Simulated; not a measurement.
# Thickness series of a Cd/SiC/TaN junction, part 3 of 7

Wanted: T(E), the conductance and its decay constant for Cd/SiC/TaN. The lower electrode is Cd hcp(0001), the upper one TaN rock salt(111); the barrier is SiC zinc blende(111) (whole bilayers). In the first transport cell, after relaxation, the nearest pair of electrode and barrier is Cd–C at 2.25 Å, along the normal, at the lower face and Ta–Si at 2.99 Å, at a slant, at the upper one. All share a net of side 3.097 Å, which strains the lower electrode by +2.2 %, the upper one by -0.9 % and the barrier by +0.0 %, against typed lattice constants near PBE's. The first steps treat the bulk electrodes alone.

PBE DFT, plane waves, PAW files (the session's first sound run).

So far. Step 4 (Relaxing the interfaces): The largest force component on a free atom ends at 0.011 eV/Å. The work functions of the outer faces are 3.88 and 5.72 eV.

## Step 5: The open system: T(E)

This step: PBE DFT, plane waves, PAW files; ballistic transmission by layer matching between semi-infinite leads.

System of this step: Cd/SiC/TaN. The cell holds 32 atoms: 11 Cd, 3 C, 3 Si, 8 Ta and 7 N. Cell: a = 3.097 Å, b = 3.097 Å, c = 70.657 Å, α = 90.0°, β = 90.0°, γ = 120.0°. Regions: left electrode, 11 atoms (11 Cd); barrier, 6 atoms (3 C and 3 Si); right electrode, 15 atoms (8 Ta and 7 N). Vacuum lies along c.

The relaxed core is set between ideal electrode layers (this cell holds 6 atomic planes between the electrodes; where that differs from the relaxed slab, whole periods were copied in or cut out without a new relaxation), which the solver continues as semi-infinite leads. A wide energy window on a coarse mesh (12×12) shows where the Fermi level lies against the barrier's bands; the projected density of states shows how far the metals' states reach in.

Contents of input.yaml:

```yaml
crystal:
  lattice:
    - [3.097, 0.0, 0.0]
    - [-1.5485, 2.6820806755, 0.0]
    - [0.0, 0.0, 70.6569547756]
  atoms:
    - { symbol: Cd, position: [0.33333333, 0.66666667, 0.0990702192] }
    - { symbol: Cd, position: [0.0, 0.0, 0.1397013634] }
    - { symbol: Cd, position: [0.33333333, 0.66666667, 0.1803325076] }
    - { symbol: Cd, position: [0.0, 0.0, 0.2209636518] }
    - { symbol: Cd, position: [0.33333333, 0.66666667, 0.261594796] }
    - { symbol: Cd, position: [0.0, 0.0, 0.3022259402] }
    - { symbol: Cd, position: [0.33333333, 0.66666667, 0.3428570844] }
    - { symbol: Cd, position: [0.0, 0.0, 0.3834882286] }
    - { symbol: Cd, position: [0.33333333, 0.66666667, 0.4241193727] }
    - { symbol: Cd, position: [0.0, 0.0, 0.4647505169] }
    - { symbol: Cd, position: [0.33333333, 0.66666667, 0.4996541604] }
    - { symbol: C, position: [0.33333333, 0.66666667, 0.5315143852] }
    - { symbol: Si, position: [0.66666667, 0.33333333, 0.5392196821] }
    - { symbol: C, position: [0.66666667, 0.33333333, 0.5665930889] }
    - { symbol: Si, position: [0.0, 0.0, 0.5751862672] }
    - { symbol: C, position: [0.0, 0.0, 0.6023498464] }
    - { symbol: Si, position: [0.33333333, 0.66666667, 0.6120250655] }
    - { symbol: Ta, position: [0.66666667, 0.33333333, 0.6458883022] }
    - { symbol: "N", position: [0.0, 0.0, 0.6637873404] }
    - { symbol: Ta, position: [0.33333333, 0.66666667, 0.6820290666] }
    - { symbol: "N", position: [0.66666667, 0.33333333, 0.7002707928] }
    - { symbol: Ta, position: [0.0, 0.0, 0.718512519] }
    - { symbol: "N", position: [0.33333333, 0.66666667, 0.7367542452] }
    - { symbol: Ta, position: [0.66666667, 0.33333333, 0.7549959713] }
    - { symbol: "N", position: [0.0, 0.0, 0.7732376975] }
    - { symbol: Ta, position: [0.33333333, 0.66666667, 0.7914794237] }
    - { symbol: "N", position: [0.66666667, 0.33333333, 0.8097211499] }
    - { symbol: Ta, position: [0.0, 0.0, 0.8279628761] }
    - { symbol: "N", position: [0.33333333, 0.66666667, 0.8462046022] }
    - { symbol: Ta, position: [0.66666667, 0.33333333, 0.8644463284] }
    - { symbol: "N", position: [0.0, 0.0, 0.8826880546] }
    - { symbol: Ta, position: [0.33333333, 0.66666667, 0.9009297808] }
kpoints:
  mp_grid: { grid: [12, 12, 1] }
scf:
  occupations: { method: fermi_dirac, width: 0.1 }
  max_iter: 150
hamiltonian:
  xc: pbe
output:
  transmission:
    kmesh: [12, 12]
    e_range: [-2, 3]
    de: 0.1
    leads: [[4, 6], [24, 26]]
  dos: { projected: true, e_range: [-6, 5], de: 0.05 }
  write_potential: true
  write_density: true
  volumetric_format: npy
  elf: true
```

On the command line:

```sh
$ dft run input.yaml --threads 4 --pin off --max-ram 10240MiB --backend cpu --events-out ev --progress --plain --runs-dir out
```

Numbers of over 12 decimals in the logs are rounded to 6 here.

The program printed:

```text
[...]
Crystal: 32 atoms, lattice volume = 586.905 Å³
Basis set: ecut = 420 eV, 11421 PW (Γ)
Bands: 230, of which v1, the nominal top of the filled ones, is band 192 counted from 1 (191 counted from 0)
Symmetry: 6 space group operations
[...]
k-points: 19 of 144 (time reversal used)
[...]
SCF iter   1: F=—  HF=-175616.959355 eV  |F-HF|=—  |Δ(HF+E_count)|=         —  Δρ=1.54e-2  dr2=9.15e2  ethr=1.77e-3  ⟨swp⟩=7.1  Hψ=17601  notcnv=0  defer=72
[...]
SCF iter  10: F=-175614.951647 eV  HF=-175614.951647 eV  |F-HF|=7.08e-8  |Δ(HF+E_count)|=   3.59e-8  Δρ=1.53e-6  dr2=7.83e-8  ethr=2.61e-11  ⟨swp⟩=14.5  Hψ=15188  notcnv=0
SCF 1 converged in 10 iterations: F = -175614.951647 eV  dr2 = 7.83e-8
[...]
transmission: 124 of 1216 steps passed
transmission: 246 of 1216 steps passed
[...]
transmission: 1216 of 1216 steps passed
WARN: The output density's exchange-correlation potential varies sharply where the density is thin. Do not read a vacuum level from v_tot or v_xc, or from such a field of the output density. On a cell that repeats whose density bears no net charge and no dipole along the vacuum's axis use v_es (v_loc + v_h of the components); under efield.dipole_correction with no amplitude use v_es + v_field, which holds any externa [...]
SCF converged after 10 iterations
Free energy (F): -175614.951647 eV
[...]
Internal energy: -175614.540550 eV  (E = F + TS)
E sigma→0 (E₀):  -175614.746099 eV
Entropy (-TS):   -0.411097 eV (-12.847 meV/atom)
Fermi energy:    12.227796 eV
[...]
--- Band table (eV; the first three rows and the last of 19) ---
  k-point 0: bands = [... 188 lower, 11.2247, 11.2247, 11.2948, 11.2948, 11.4018, 11.7057, 11.7057, 11.7399, ... 34 higher]
  k-point 1: bands = [... 188 lower, 11.1180, 11.1483, 11.2786, 11.4316, 11.4545, 11.6002, 11.6286, 11.7351, ... 34 higher]
  k-point 2: bands = [... 188 lower, 11.1514, 11.3708, 11.3711, 11.4701, 11.6574, 11.8169, 11.9516, 12.0390, ... 34 higher]
  k-point 18: bands = [... 188 lower, 12.5302, 12.5309, 12.5666, 12.6661, 12.7026, 12.8445, 12.8717, 12.8761, ... 34 higher]
--- Transmission ---
  basis      : 73 plane waves across, 64 finite elements along
  points     : 19, standing for a mesh of 12 x 12
  energies   : 51 from -2.000000 to 3.000000 eV about the Fermi level, 0.100000 eV apart; the leads are filled to 0.000000 eV, and channels, transmission and decay are at 0.000000 eV
  crystal 0  : Cd2, at the sites [4, 6], period 5.7417 Å, over 28.71 Å; its Hamiltonian steps by up to 23.7 meV
    offset         : up to 0.0000 Å between an atom of the period and one for which it stands
    channels       : 7.430556e-1 a spin
    conductance    : none, the energies end too early or step too widely for 300 K: set another output.transmission.e_range or a lower de, or, where they end at an eighth of basis.ecutwfc, a higher one
    slowest decay  : 0.0102 /Å at (0.2500, 0.0833)
  crystal 1  : Ta1N1, at the sites [24, 26], period 2.5778 Å, over 18.04 Å; its Hamiltonian steps by up to 13.7 meV
[...]
channels       : 1.791667e0 a spin
[...]
slowest decay  : 0.0324 /Å at (0.3333, 0.3333)
  junction   : crystal 0 to crystal 1, 19.92 to 53.21 Å
    transmission   : 6.837249e-2 a spin
[...]
```

Run time: 6.7 min. Hardware: 4 threads of Arm Neoverse N1, shared host; peak memory 4.5 GiB; 26 min of CPU time.

This run has no spin polarisation although its electron count is odd.

Numbers from this step:

| Item | Value |
| --- | --- |
| free energy | -175614.9516 eV |
| Fermi energy | 12.23 eV |
| level to which the leads are filled | 0 eV from the Fermi level |
| transmission at the Fermi level (a spin, zone mean) | 0.06837 |
| channels of the lower lead | 0.7431 |
| channels of the upper lead | 1.792 |
| potential step in the lower lead | 23.7 meV |
| potential step in the upper lead | 13.7 meV |

One spin. The transmission, zone mean by energy, zero at the Fermi level:

| energy (eV) | transmission, zone mean |
| --- | --- |
| -2.00 | 0.338 |
| -1.90 | 0.362 |
| -1.80 | 0.292 |
| -1.70 | 0.314 |
| -1.50 | 0.400 |
| -1.30 | 0.272 |
| -1.10 | 0.196 |
| -1.00 | 0.183 |
| -0.80 | 0.217 |
| -0.70 | 0.221 |
| -0.60 | 0.181 |
| -0.40 | 0.141 |
| -0.30 | 0.115 |
| -0.10 | 0.0724 |
| 0.00 | 0.0684 |
| 0.10 | 0.0545 |
| 0.20 | 0.0421 |
| 0.40 | 0.0402 |
| 0.60 | 0.0209 |
| 0.80 | 0.0208 |
| 0.90 | 0.0199 |
| 1.10 | 0.0152 |
| 1.30 | 0.0191 |
| 1.40 | 0.0177 |
| 1.60 | 0.0203 |
| 1.80 | 0.0182 |
| 2.00 | 0.0181 |
| 2.10 | 0.0177 |
| 2.30 | 0.0291 |
| 2.50 | 0.0731 |
| 2.70 | 0.0714 |
| 2.80 | 0.0185 |
| 3.00 | 0.0903 |

One spin. Table of open channels, zone mean by energy, zero at the Fermi level:

| energy (eV) | lower lead | upper lead |
| --- | --- | --- |
| -2.00 | 0.694 | 1.03 |
| -1.80 | 0.799 | 1.17 |
| -1.50 | 0.882 | 1.33 |
| -1.30 | 0.757 | 1.33 |
| -1.00 | 0.840 | 1.54 |
| -0.80 | 0.882 | 1.54 |
| -0.60 | 0.674 | 1.58 |
| -0.30 | 0.590 | 1.88 |
| -0.10 | 0.618 | 1.96 |
| 0.00 | 0.743 | 1.79 |
| 0.10 | 0.951 | 1.88 |
| 0.40 | 1.09 | 1.81 |
| 0.60 | 0.840 | 2.01 |
| 0.90 | 1.13 | 2.14 |
| 1.10 | 1.13 | 2.35 |
| 1.30 | 1.13 | 2.56 |
| 1.60 | 1.22 | 2.69 |
| 1.80 | 1.22 | 2.71 |
| 2.00 | 1.15 | 2.60 |
| 2.30 | 1.36 | 2.5 |
| 2.50 | 1.19 | 2.29 |
| 2.80 | 1.34 | 2.12 |
| 3.00 | 1.32 | 2 |

Transmission over k1 and k2. At 0.0000 eV from the Fermi level.

Ten even steps from '_' (0.000) to '@' (0.255):
```
==____________==__::::__
--______________--::__::
______::++++::______::::
--____++##@@##++____--__
==____++@@####@@++____==
@@____::####**####::____
====____++@@####@@++____
--__--____++##@@##++____
__::::______::++++::____
--::__::--______________
==__::::__==____________
@@==--__--==@@==--__--==
```
Columns: k1 (b1) from -0.5 to 0.417; rows upwards: k2 (b2) from -0.5 to 0.417.

Open channels of the lower lead over k1 and k2. At 0.0000 eV from the Fermi level.

Values, 12 rows by 12 columns:
```
2.00 0.00 0.00 0.00 0.00 0.00 0.00 2.00 0.00 1.00 1.00 0.00
1.00 0.00 0.00 0.00 1.00 0.00 0.00 0.00 1.00 1.00 2.00 1.00
1.00 0.00 0.00 1.00 1.00 1.00 1.00 0.00 0.00 1.00 1.00 1.00
1.00 0.00 1.00 1.00 1.00 1.00 1.00 1.00 1.00 0.00 1.00 0.00
2.00 0.00 0.00 1.00 1.00 1.00 1.00 1.00 1.00 0.00 0.00 2.00
2.00 0.00 0.00 1.00 1.00 1.00 1.00 1.00 1.00 1.00 0.00 0.00
2.00 2.00 0.00 0.00 1.00 1.00 1.00 1.00 1.00 1.00 0.00 0.00
1.00 0.00 1.00 0.00 1.00 1.00 1.00 1.00 1.00 1.00 1.00 0.00
1.00 1.00 1.00 1.00 0.00 0.00 1.00 1.00 1.00 1.00 0.00 0.00
1.00 1.00 2.00 1.00 1.00 0.00 0.00 0.00 1.00 0.00 0.00 0.00
2.00 0.00 1.00 1.00 0.00 2.00 0.00 0.00 0.00 0.00 0.00 0.00
2.00 2.00 1.00 1.00 1.00 2.00 2.00 2.00 1.00 1.00 1.00 2.00
```
Columns: k1 (b1) from -0.5 to 0.417; rows upwards: k2 (b2) from -0.5 to 0.417.

Open channels of the upper lead over k1 and k2. At 0.0000 eV from the Fermi level.

Ten even steps from '0' (0.00) to '9' (3.00):
```
336666333333
363636363303
666999966633
363999993633
366999999663
333999999933
336699999966
333639999936
633666999966
330336363636
333333366663
333633333633
```
Columns: k1 (b1) from -0.5 to 0.417; rows upwards: k2 (b2) from -0.5 to 0.417.

Projected DOS an atom over height of the atomic layer and energy from the Fermi level. Layers: Cd Cd Cd Cd Cd Cd Cd Cd Cd Cd Cd C Si C Si C Si Ta N Ta N Ta N Ta N Ta N Ta N Ta N Ta; projections on atoms miss part of the total, and the computed bands can run out at the top of the range; a column is the mean of 2 neighbouring layers, the last of those left over.

Ten even steps from '0' (0.00 states/eV) to '9' (1.05 states/eV), each cell a mean:
```
0000000121111112
0000001174444446
0000001274433344
0000001155788855
0000000047777778
0000000059988997
0000110068888889
1011100057766667
1111100046445456
1221110163333334
0000110163333337
1111121132333328
1111143232322326
2222154442222224
2222254441122123
2222244451111122
2222235341111110
2222234431000000
2122123320000000
2222224420111110
1111123322333332
1111111125444445
```
Columns: height of the atomic layer (Å) from 8.44 to 63.0 (not evenly spaced); rows upwards: energy from the Fermi level (eV) from -6 to 5.

Electrostatic potential energy in the ca plane at fractional y = 0.667, with atoms of Cd and C and Si and Ta and N within 0.2 Å of it. With pseudopotentials it is smooth inside the atoms' cores, unlike the true potential.

Values in eV, 5 rows by 16 columns, each cell a mean:
```
 14   6   8  10   3  12  11  13   7  -7   7   9   9   6  -8   5
 14   7  10  12   7  13   8   8   9   0   8   1   1   8  -1   7
  5 -20  13  15  13  13 -17 -20  12  10   9 -28 -27   9   9 -15
  0 -34  13  15  14  13 -25 -28  12  12   9 -34 -33   9  10 -25
 12   5  12  13  10  13   2   0  11   5   9  -8  -7   9   3   4
```
Columns run along c (16.0 Å, from fractional 0.52 to 0.74 of the cell; values clipped at the 3rd and 97th percentile), rows up along a (3.1 Å). Atoms in or near the plane, at fractional coordinates: C at (0.53, 0.33), Si at (0.61, 0.33), Ta at (0.68, 0.33), N at (0.74, 0.33).

Valence density in the ca plane at fractional y = 0.667, with atoms of Cd and C and Si and Ta and N within 0.2 Å of it. It is the smooth field of the valence electrons, not physical close to the nuclei.

Values in e/Å³, 5 rows by 16 columns, each cell a mean:
```
0.1 0.3 0.2 0.5 0.6 0.2 0.5 0.2 0.3 0.8 0.6 0.3 0.3 0.6 0.8 0.3
0.2 0.5 0.2 0.4 0.4 0.2 0.4 0.3 0.2 0.5 0.4 0.6 0.6 0.4 0.5 0.5
0.6 1.3 0.3 0.1 0.1 0.1 0.3 0.3 0.3 0.2 0.2 2.5 2.4 0.2 0.3 1.8
0.7 1.5 0.3 0.1 0.1 0.1 0.3 0.3 0.3 0.2 0.2 3.0 2.9 0.2 0.3 2.3
0.3 0.8 0.2 0.2 0.3 0.2 0.4 0.3 0.2 0.3 0.3 1.1 1.0 0.3 0.4 0.7
```
Columns run along c (16.0 Å, from fractional 0.52 to 0.74 of the cell), rows up along a (3.1 Å). Atoms in or near the plane, at fractional coordinates: C at (0.53, 0.33), Si at (0.61, 0.33), Ta at (0.68, 0.33), N at (0.74, 0.33).

ELF in the ca plane at fractional y = 0.667, with atoms of Cd and C and Si and Ta and N within 0.2 Å of it. It is the smooth field of the valence electrons, not physical close to the nuclei.

Values, 5 rows by 16 columns, each cell a mean:
```
0.16 0.44 0.34 0.74 0.75 0.39 0.65 0.32 0.21 0.31 0.47 0.33 0.34 0.46 0.32 0.21
0.33 0.71 0.35 0.55 0.61 0.32 0.70 0.46 0.30 0.24 0.37 0.27 0.28 0.38 0.21 0.37
0.53 0.62 0.34 0.12 0.18 0.15 0.43 0.50 0.64 0.35 0.21 0.51 0.50 0.21 0.26 0.65
0.53 0.43 0.32 0.05 0.09 0.13 0.31 0.51 0.73 0.44 0.20 0.51 0.52 0.19 0.31 0.58
0.44 0.80 0.35 0.38 0.46 0.26 0.67 0.52 0.40 0.21 0.30 0.34 0.33 0.29 0.20 0.53
```
Columns run along c (16.0 Å, from fractional 0.52 to 0.74 of the cell), rows up along a (3.1 Å). Atoms in or near the plane, at fractional coordinates: C at (0.53, 0.33), Si at (0.61, 0.33), Ta at (0.68, 0.33), N at (0.74, 0.33).

At the Fermi level the transmission is 0.068, as a zone mean for one spin on this coarse mesh. At the Fermi level the layers of this cell's barrier hold from 0.019 to 0.28 states an eV and atom. In the worse lead the potential repeats within 24 meV, which the program lets pass.

[end of part 3 of 7]

[Logs are printed without paths, hosts, clocks, repeated set-up lines and the standing remarks that a program may print on its own settings, such as how far it seeks lower states.]

[Hosts, paths, dates, database ids (printed as entryN), source tags and the programs' standing remarks are cut or masked in the printed files.]
